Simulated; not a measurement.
**CO on Ag(111): change of the work function**

Aim: the work function of Ag(111) at several coverages of CO (fcc site), and the dipole that each adsorbate carries.

Method: plane-wave DFT, PBEsol, built-in PAW, in the first sound run; inputs show where later runs differ.

Most raw output is cut from this account.

### 1. Set-up

The cell holds 4 atoms: 4 Ag. Cell: a = 2.892 Å, b = 2.892 Å, c = 25.084 Å, α = 90.0°, β = 90.0°, γ = 60.0°. Vacuum lies along c.

### 2. The clean slab

The bare slab comes first, as the zero from which every change is counted. The two lowest layers are held at bulk places and the upper ones relax. The dipole correction removes the false field that a one-sided slab makes across the periodic vacuum, so each face gets a flat vacuum level of its own.

input.yaml

```yaml
crystal:
  lattice:
    - [2.8920667351, 0.0, 0.0]
    - [1.4460333675, 2.504603262, 0.0]
    - [0.0, 0.0, 25.084087803]
  atoms:
    - { symbol: Ag, position: [0.0, 0.0, 0.3587931947] }
    - { symbol: Ag, position: [0.3333333333, 0.3333333333, 0.4529310649] }
    - { symbol: Ag, position: [0.6666666667, 0.6666666667, 0.5470689351] }
    - { symbol: Ag, position: [0.0, 0.0, 0.6412068053] }
kpoints:
  mp_grid: { grid: [12, 12, 1] }
hamiltonian:
  xc: pbesol
scf:
  occupations: { method: fermi_dirac, width: 0.1 }
  convergence: { dr2_threshold: 1.0e-08 }
efield:
  axis: 3
  dipole_correction: true
  ramp_position: 0.97
  ramp_width: 0.06
relax:
  f_tol: 0.02
  max_steps: 60
  constraints: [{ sites: [0, 1] }]
output:
  write_potential: true
  write_density: true
  volumetric_format: npy
```

Run with:

```bash
$ dft run input.yaml --threads 4 --pin off --max-ram 12288MiB --backend cpu --events-out ev --progress --plain --runs-dir out
```

Wall time 11 s (4 threads of Arm Neoverse V1, shared host); peak memory 0.51 GiB.

The steps of the relaxation:

```csv
step,energy less that of the first step (eV),largest force component (eV/Å)
1,0.0000,0.1887
2,-0.0105,0.0902
3,-0.0148,0.0089
```

Forces are held to the 6 operations that the run works with; a distortion that breaks them can't arise in this run.

The atoms that moved most (Å):

```csv
atom,dx,dy,dz,length
Ag4,0.000,0.000,-0.133,0.133
Ag3,0.000,0.000,-0.073,0.073
```

Final coordinates:

```xyz
4
Lattice="2.8921 0.0000 0.0000 1.4460 2.5046 0.0000 0.0000 0.0000 25.0841" Properties=species:S:1:pos:R:3
Ag    0.0000    0.0000    9.0000
Ag    1.4460    0.8349   11.3614
Ag    2.8921    1.6697   13.6500
Ag    0.0000    0.0000   15.9510
```

This step gave:

```
energy at zero smearing        : -30088.0704 eV
work function, upper face      : 4.566 eV
work function, lower face      : 4.591 eV
dipole along the normal        : 0.001032 e·Å
step between the vacuum levels : -0.02577 eV
```

Running mean over 2.361 Å of the planar mean; the ramp of the sawtooth is left out. Electron's electrostatic potential energy less the Fermi level against z:

```csv
z (Å),electron's electrostatic potential energy less the Fermi level (eV)
3.5,4.59
4.0,4.59
4.5,4.59
5.0,4.59
5.5,4.57
6.0,4.52
6.5,4.34
7.0,3.64
7.5,1.36
8.0,-2.11
8.5,-4.82
9.0,-5.71
9.5,-5.85
10.0,-5.87
10.5,-5.89
11.0,-5.92
11.5,-5.99
12.0,-6.24
12.5,-6.39
13.0,-6.25
13.5,-6.03
14.0,-6.08
14.5,-6.27
15.0,-6.28
15.5,-6.06
16.0,-5.73
16.5,-4.65
17.0,-1.80
17.5,1.63
18.0,3.74
18.5,4.35
19.0,4.50
19.5,4.55
20.0,4.56
20.5,4.56
21.0,4.57
21.5,4.57
22.0,4.57
```

The relaxation took 3 steps and lowered the energy by 0.015 eV; the largest force on the free atoms ends at 0.0089 eV/Å.

The work function of the upper face is 4.57 eV.

### 3. The covered slab, k-mesh 4×4×1, coverage 0.111 ML

System of this step: CO/Ag(111). The cell holds 38 atoms: 36 Ag, 1 C and 1 O. Cell: a = 8.676 Å, b = 8.676 Å, c = 27.559 Å, α = 90.0°, β = 90.0°, γ = 60.0°. Vacuum lies along c.

The clean slab as it ended is repeated in the plane and the adsorbate is set on one face; the cell's size fixes the coverage, and the k-mesh shrinks with it to keep the sampling density about even. Adsorbate and upper layers relax, since the dipole depends on the height.

input.yaml

```yaml
crystal:
  lattice:
    - [8.6762002052, 1.0e-10, 0.0]
    - [4.3381001025, 7.5138097861, 0.0]
    - [0.0, 0.0, 27.5587936353]
  atoms:
    - { symbol: Ag, position: [0.0, 0.0, 0.3265745271] }
    - { symbol: Ag, position: [0.1111111111, 0.1111111111, 0.4122590688] }
    - { symbol: Ag, position: [0.2222222222, 0.2222222222, 0.4953043347] }
    - { symbol: Ag, position: [0.0, 0.0, 0.5787992095] }
    - { symbol: Ag, position: [0.0, 0.3333333333, 0.3265745271] }
    - { symbol: Ag, position: [0.1111111111, 0.4444444444, 0.4122590688] }
    - { symbol: Ag, position: [0.2222222222, 0.5555555556, 0.4953043347] }
    - { symbol: Ag, position: [0.0, 0.3333333333, 0.5787992095] }
    - { symbol: Ag, position: [0.0, 0.6666666667, 0.3265745271] }
    - { symbol: Ag, position: [0.1111111111, 0.7777777778, 0.4122590688] }
    - { symbol: Ag, position: [0.2222222222, 0.8888888889, 0.4953043347] }
    - { symbol: Ag, position: [0.0, 0.6666666667, 0.5787992095] }
    - { symbol: Ag, position: [0.3333333333, 0.0, 0.3265745271] }
    - { symbol: Ag, position: [0.4444444444, 0.1111111111, 0.4122590688] }
    - { symbol: Ag, position: [0.5555555556, 0.2222222222, 0.4953043347] }
    - { symbol: Ag, position: [0.3333333333, 0.0, 0.5787992095] }
    - { symbol: Ag, position: [0.3333333333, 0.3333333333, 0.3265745271] }
    - { symbol: Ag, position: [0.4444444444, 0.4444444444, 0.4122590688] }
    - { symbol: Ag, position: [0.5555555556, 0.5555555556, 0.4953043347] }
    - { symbol: Ag, position: [0.3333333333, 0.3333333333, 0.5787992095] }
    - { symbol: Ag, position: [0.3333333333, 0.6666666667, 0.3265745271] }
    - { symbol: Ag, position: [0.4444444444, 0.7777777778, 0.4122590688] }
    - { symbol: Ag, position: [0.5555555556, 0.8888888889, 0.4953043347] }
    - { symbol: Ag, position: [0.3333333333, 0.6666666667, 0.5787992095] }
    - { symbol: Ag, position: [0.6666666667, 0.0, 0.3265745271] }
    - { symbol: Ag, position: [0.7777777778, 0.1111111111, 0.4122590688] }
    - { symbol: Ag, position: [0.8888888889, 0.2222222222, 0.4953043347] }
    - { symbol: Ag, position: [0.6666666667, 0.0, 0.5787992095] }
    - { symbol: Ag, position: [0.6666666667, 0.3333333333, 0.3265745271] }
    - { symbol: Ag, position: [0.7777777778, 0.4444444444, 0.4122590688] }
    - { symbol: Ag, position: [0.8888888889, 0.5555555556, 0.4953043347] }
    - { symbol: Ag, position: [0.6666666667, 0.3333333333, 0.5787992095] }
    - { symbol: Ag, position: [0.6666666667, 0.6666666667, 0.3265745271] }
    - { symbol: Ag, position: [0.7777777778, 0.7777777778, 0.4122590688] }
    - { symbol: Ag, position: [0.8888888889, 0.8888888889, 0.4953043347] }
    - { symbol: Ag, position: [0.6666666667, 0.6666666667, 0.5787992095] }
    - { symbol: C, position: [0.1111111111, 0.1111111111, 0.6313336449] }
    - { symbol: O, position: [0.1111111111, 0.1111111111, 0.6734254729] }
kpoints:
  mp_grid: { grid: [4, 4, 1] }
hamiltonian:
  xc: pbesol
scf:
  occupations: { method: fermi_dirac, width: 0.1 }
  convergence: { dr2_threshold: 1.0e-08 }
efield:
  axis: 3
  dipole_correction: true
  ramp_position: 0.97
  ramp_width: 0.06
relax:
  f_tol: 0.02
  max_steps: 60
  constraints:
    - { sites: [0, 1, 4, 5, 8, 9, 12, 13, 16, 17, 20, 21, 24, 25, 28, 29, 32, 33] }
output:
  bader: true
  write_potential: true
  write_density: true
  volumetric_format: npy
```

The job ended after 11 min (4 threads; peak memory 8.4 GiB; 44 min of CPU time).

Step by step:

```csv
step,energy less that of the first step (eV),largest force component (eV/Å)
1,0.0000,0.5800
2,-0.0426,0.2320
3,-0.0520,0.2324
4,-0.0534,0.3281
5,-0.0540,0.0154
```

Forces are held to the 6 operations that the run works with; a distortion that breaks them can't arise in this run.

The atoms that moved most (Å):

```csv
atom,dx,dy,dz,length
O38,0.000,0.000,0.126,0.126
C37,0.000,0.000,0.124,0.124
Ag4,-0.026,-0.015,0.055,0.063
Ag16,0.026,-0.015,0.055,0.063
Ag8,0.000,0.030,0.055,0.063
Ag32,-0.014,0.008,-0.015,0.022
Ag24,0.000,-0.016,-0.015,0.022
Ag20,0.014,0.008,-0.015,0.022
```

Final coordinates:

```xyz
38
Lattice="8.6762 0.0000 0.0000 4.3381 7.5138 0.0000 0.0000 0.0000 27.5588" Properties=species:S:1:pos:R:3
Ag    0.0000    0.0000    9.0000
Ag    1.4460    0.8349   11.3614
Ag    2.8855    1.6659   13.6560
Ag   -0.0264   -0.0152   16.0059
Ag    1.4460    2.5046    9.0000
Ag    2.8921    3.3395   11.3614
Ag    4.3368    4.1751   13.6444
Ag    1.4460    2.5351   16.0059
Ag    2.8921    5.0092    9.0000
Ag    4.3381    5.8441   11.3614
Ag    5.7841    6.6865   13.6560
Ag    2.8910    5.0098   15.9517
Ag    2.8921    0.0000    9.0000
Ag    4.3381    0.8349   11.3614
Ag    5.7841    1.6683   13.6444
Ag    2.9185   -0.0152   16.0059
Ag    4.3381    2.5046    9.0000
Ag    5.7841    3.3395   11.3614
Ag    7.2314    4.1751   13.6444
Ag    4.3520    2.5126   15.9362
Ag    5.7841    5.0092    9.0000
Ag    7.2302    5.8441   11.3614
Ag    8.6646    6.6857   13.6639
Ag    5.7841    4.9932   15.9362
Ag    5.7841    0.0000    9.0000
Ag    7.2302    0.8349   11.3614
Ag    8.6828    1.6659   13.6560
Ag    5.7841   -0.0013   15.9517
Ag    7.2302    2.5046    9.0000
Ag    8.6762    3.3395   11.3614
Ag   10.1222    4.1609   13.6639
Ag    7.2163    2.5126   15.9362
Ag    8.6762    5.0092    9.0000
Ag   10.1222    5.8441   11.3614
Ag   11.5799    6.6857   13.6639
Ag    8.6773    5.0098   15.9517
C     1.4460    0.8349   17.5230
O     1.4460    0.8349   18.6851
```

Numbers from this step:

```yaml
energy_at_zero_smearing: -271598.4262 eV
work_function_upper_face: 4.712 eV
work_function_lower_face: 4.594 eV
dipole_along_the_normal: -0.04256 e·Å
step_between_the_vacuum_levels: 0.1181 eV
```

Running mean over 2.361 Å of the planar mean; the ramp of the sawtooth is left out. Electron's electrostatic potential energy less the Fermi level against z:

```csv
z (Å),electron's electrostatic potential energy less the Fermi level (eV)
3.5,4.59
4.0,4.59
4.5,4.59
5.0,4.59
5.5,4.57
6.0,4.53
6.5,4.35
7.0,3.64
7.5,1.36
8.0,-2.11
8.5,-4.81
9.0,-5.71
9.5,-5.85
10.0,-5.88
10.5,-5.90
11.0,-5.93
11.5,-6.00
12.0,-6.23
12.5,-6.36
13.0,-6.23
13.5,-6.01
14.0,-6.06
14.5,-6.24
15.0,-6.27
15.5,-6.11
16.0,-5.93
16.5,-5.20
17.0,-2.59
17.5,0.658
18.0,2.67
18.5,3.47
19.0,3.97
19.5,4.25
20.0,4.52
20.5,4.68
21.0,4.71
21.5,4.71
22.0,4.71
22.5,4.71
23.0,4.71
23.5,4.71
24.0,4.71
```

The relaxation took 5 steps and lowered the energy by 0.054 eV; the largest force on the free atoms ends at 0.015 eV/Å.

The covered face has 4.71 eV, +0.15 eV against the clean one; the bare back face has moved by +0.00 eV, a measure of how thin the slab is.

### 4. Adsorbate added, k-mesh 6×6×1, coverage 0.25 ML

System of this step: CO/Ag(111). The cell holds 18 atoms: 16 Ag, 1 C and 1 O. Cell: a = 5.784 Å, b = 5.784 Å, c = 27.559 Å, α = 90.0°, β = 90.0°, γ = 60.0°. Vacuum lies along c.

Another coverage, to see how the dipoles act on each other as their distance changes.

input.yaml

```yaml
crystal:
  lattice:
    - [5.7841334702, 1.0e-10, 0.0]
    - [2.892066735, 5.0092065241, 0.0]
    - [0.0, 0.0, 27.5587936353]
  atoms:
    - { symbol: Ag, position: [0.0, 0.0, 0.3265745271] }
    - { symbol: Ag, position: [0.1666666667, 0.1666666667, 0.4122590688] }
    - { symbol: Ag, position: [0.3333333333, 0.3333333333, 0.4953043347] }
    - { symbol: Ag, position: [0.0, 0.0, 0.5787992095] }
    - { symbol: Ag, position: [0.0, 0.5, 0.3265745271] }
    - { symbol: Ag, position: [0.1666666667, 0.6666666667, 0.4122590688] }
    - { symbol: Ag, position: [0.3333333333, 0.8333333333, 0.4953043347] }
    - { symbol: Ag, position: [0.0, 0.5, 0.5787992095] }
    - { symbol: Ag, position: [0.5, 0.0, 0.3265745271] }
    - { symbol: Ag, position: [0.6666666667, 0.1666666667, 0.4122590688] }
    - { symbol: Ag, position: [0.8333333333, 0.3333333333, 0.4953043347] }
    - { symbol: Ag, position: [0.5, 0.0, 0.5787992095] }
    - { symbol: Ag, position: [0.5, 0.5, 0.3265745271] }
    - { symbol: Ag, position: [0.6666666667, 0.6666666667, 0.4122590688] }
    - { symbol: Ag, position: [0.8333333333, 0.8333333333, 0.4953043347] }
    - { symbol: Ag, position: [0.5, 0.5, 0.5787992095] }
    - { symbol: C, position: [0.1666666667, 0.1666666667, 0.6313336449] }
    - { symbol: O, position: [0.1666666667, 0.1666666667, 0.6734254729] }
kpoints:
  mp_grid: { grid: [6, 6, 1] }
hamiltonian:
  xc: pbesol
scf:
  occupations: { method: fermi_dirac, width: 0.1 }
  convergence: { dr2_threshold: 1.0e-08 }
efield:
  axis: 3
  dipole_correction: true
  ramp_position: 0.97
  ramp_width: 0.06
relax:
  f_tol: 0.02
  max_steps: 60
  constraints: [{ sites: [0, 1, 4, 5, 8, 9, 12, 13] }]
output:
  bader: true
  dos: { projected: true, e_range: [-8, 4] }
  write_potential: true
  write_density: true
  volumetric_format: npy
  elf: true
```

Run time: 3.5 min. Hardware: 4 threads; peak memory 3.5 GiB; 14 min of CPU time.

Step by step:

```csv
step,energy less that of the first step (eV),largest force component (eV/Å)
1,0.0000,0.5608
2,-0.0435,0.2368
3,-0.0491,0.2147
4,-0.0484,0.6834
5,-0.0507,0.0346
6,-0.0509,0.0017
```

Relaxation step 4 was tried and not accepted.

The run keeps the 6 symmetry operations that it works with, so distortions that break them were not tested.

The atoms that moved most (Å):

```csv
atom,dx,dy,dz,length
O18,0.000,0.000,0.124,0.124
C17,0.000,0.000,0.123,0.123
Ag8,0.000,0.021,0.057,0.061
Ag12,0.019,-0.011,0.057,0.061
Ag4,-0.019,-0.011,0.057,0.061
Ag15,0.000,0.000,0.056,0.056
Ag16,0.000,0.000,-0.044,0.044
Ag7,0.000,0.008,-0.005,0.010
```

The relaxed structure:

```xyz
18
Lattice="5.7841 0.0000 0.0000 2.8921 5.0092 0.0000 0.0000 0.0000 27.5588" Properties=species:S:1:pos:R:3
Ag    0.0000    0.0000    9.0000
Ag    1.4460    0.8349   11.3614
Ag    2.8847    1.6655   13.6453
Ag   -0.0185   -0.0107   16.0076
Ag    1.4460    2.5046    9.0000
Ag    2.8921    3.3395   11.3614
Ag    4.3381    4.1828   13.6453
Ag    1.4460    2.5260   16.0076
Ag    2.8921    0.0000    9.0000
Ag    4.3381    0.8349   11.3614
Ag    5.7915    1.6655   13.6453
Ag    2.9106   -0.0107   16.0076
Ag    4.3381    2.5046    9.0000
Ag    5.7841    3.3395   11.3614
Ag    7.2302    4.1743   13.7059
Ag    4.3381    2.5046   15.9068
C     1.4460    0.8349   17.5213
O     1.4460    0.8349   18.6832
```

This step gave:

| Quantity | Value |
| --- | --- |
| energy at zero smearing | -121158.1172 eV |
| work function, upper face | 4.924 eV |
| work function, lower face | 4.588 eV |
| dipole along the normal | -0.05366 e·Å |
| step between the vacuum levels | 0.3351 eV |

The density of states has structure finer than the step of the table below, so its rows give means over 0.5 eV, whole bins alone (the curve runs from -8 to 1.98 eV). Peaks (eV: height): -7.31: 76.3, -4.78: 79.6, -4.60: 95.6, -4.45: 80.0, -4.15: 76.3, -3.91: 80.5, -2.89: 79.6.

Density of states against energy, zero at the Fermi level; means over each step:

```csv
energy (eV),density of states (states/eV a cell)
-7.5,8.24
-7.0,1.35
-6.5,3.82
-6.0,39.5
-5.5,42.0
-5.0,40.2
-4.5,59.2
-4.0,49.9
-3.5,52.5
-3.0,47.1
-2.5,4.45
-2.0,3.89
-1.5,3.92
-1.0,4.42
-0.5,5.37
0.0,4.99
0.5,4.70
1.0,4.76
1.5,6.04
```

Projected DOS per atom over height of the atomic layer and energy from the Fermi level. Layers: Ag4 Ag4 Ag4 Ag4 C O from below.

Ten even steps from '0' (0.0 states/eV) to '9' (4.4 states/eV), each cell a mean:
```
000010
000021
000000
000010
000000
000000
000000
000000
000000
000000
444100
877600
956700
854800
788901
455500
554500
278400
011000
000000
000079
000014
```
Columns: height of the atomic layer (Å) from 9 to 18.7 (not evenly spaced); rows upwards: energy from the Fermi level (eV) from -7.96 to 1.95.

Valence density in the ca plane at fractional y = 0.167, with atoms of Ag and C and O within 0.2 Å of it. It is the smooth field of the valence electrons, not physical close to the nuclei.

Ten steps, logarithmic in the rise over the least value, from '0' (0 e/Å³) to '9' (17 e/Å³), each cell a mean:
```
11122111244321234431110000000000000000000000
11122111244321234421000000000000000000000000
12344321223211123321000000000000000000000000
13688631111111111110000000000000000000000000
14799842111111111110000000000000000000000000
13799742111111111110000000000000000000000000
12466521122211122211000000000000000000000000
11233211234321234321000000000000000000000000
11111111245321234431100000000000000000000000
11233211234321123322111111000000000000000000
12466521122211112223333443100000000000000000
13799742111111111124455775200000000000000000
14799842111110011124556776300000000000000000
13688631111111111223445664200000000000000000
11344321223211123322222222000000000000000000
```
Columns run along c (16.0 Å, from fractional 0.37 to 0.95 of the cell), rows up along a (5.8 Å). Atoms in or near the plane, at fractional coordinates: Ag at (0.41, 0.17), Ag at (0.41, 0.67), C at (0.64, 0.17), O at (0.68, 0.17).

ELF in the ca plane at fractional y = 0.167, with atoms of Ag and C and O within 0.2 Å of it. It is the smooth field of the valence electrons, not physical close to the nuclei.

Ten even steps from '0' (0.00) to '9' (0.87), each cell a mean:
```
11112222234321223322221234310000000000000000
11122222234321223322100000000000000000000000
11234322222221222222100000000000000000000000
12566522222111222222100000000000000000000000
13689632222111222222110000000000000000000000
13578632222111222222110000000000000000000000
12355422222211222222100000000000000000000000
11222221233221223322100000000000000000000000
11111222234321234322210122100000000000000000
11222221233221123223543466520000000000000000
12355422222221111137867899851000000000000000
13578632222211111269649779962000000000000000
13689632222211111279429669972000000000000000
12566522222211111149758899962000000000000000
11233221222221122225765688631000000000000000
```
Columns run along c (16.0 Å, from fractional 0.37 to 0.95 of the cell), rows up along a (5.8 Å). Atoms in or near the plane, at fractional coordinates: Ag at (0.41, 0.17), Ag at (0.41, 0.67), C at (0.64, 0.17), O at (0.68, 0.17).

Electrostatic potential energy in the ca plane at fractional y = 0.167, with atoms of Ag and C and O within 0.2 Å of it. With pseudopotentials it is smooth inside the atoms' cores, unlike the true potential.

Ten even steps from '0' (-36 eV) to '9' (8 eV), each cell a mean:
```
54689988899875468885568899999999999999999999
54689988899875568885468999999999999999999999
77789864578887789987778999999999999999999999
88998620137998899998889999999999999999999999
99998400026999999999999999999999999999999999
99998510026999999999999999999999999999999999
88898742358988889998789999999999999999999999
65689987789876678986568999999999999999999999
54689998899864468875458999999999999999999999
65789987789875578986568888999999999999999999
88898742358988889998888646656999999999999999
99998510026999999999887100000699999999999999
99998400026899999999986000000599999999999999
88898620137998899998887313313899999999999999
77789865578887789987778878889999999999999999
```
Columns run along c (16.0 Å, from fractional 0.32 to 0.90 of the cell; values clipped at the 3rd and 97th percentile), rows up along a (5.8 Å). Atoms in or near the plane, at fractional coordinates: Ag at (0.41, 0.17), Ag at (0.41, 0.67), C at (0.64, 0.17), O at (0.68, 0.17).

The relaxation took 6 steps and lowered the energy by 0.051 eV; the largest force on the free atoms ends at 0.0017 eV/Å.

By hand: a sheet of dipoles makes a step −p/(ε₀A) in the electron's potential. With e/ε₀ = 180.95 V·Å, p = -0.05366 e·Å and A = 28.97 Å², that is −180.95 × (-0.05366) / 28.97 = +0.335 eV, and the two vacuum levels of the run differ by +0.335 eV.

The covered face has 4.92 eV, +0.36 eV against the clean one; the bare back face has moved by -0.00 eV, a measure of how thin the slab is.

[end of part 1 of 2]

[Logs are printed without paths, hosts, clocks, repeated set-up lines and the standing remarks that a program may print on its own settings, such as how far it seeks lower states.]

[Hosts, paths, dates, database ids (printed as entryN), source tags and the programs' standing remarks are cut or masked in the printed files.]

[Maps of the electrostatic potential energy from the program leave out the sawtooth potential of an applied field or a dipole correction, so their vacuum need not be flat; planar profiles and work functions include it.]

[The density of states shown here was stored with 400 of the rows of the run's finer table, so its peaks can read low, often by over a quarter, or be missed, and its means over a window can be off by a tenth or more.]
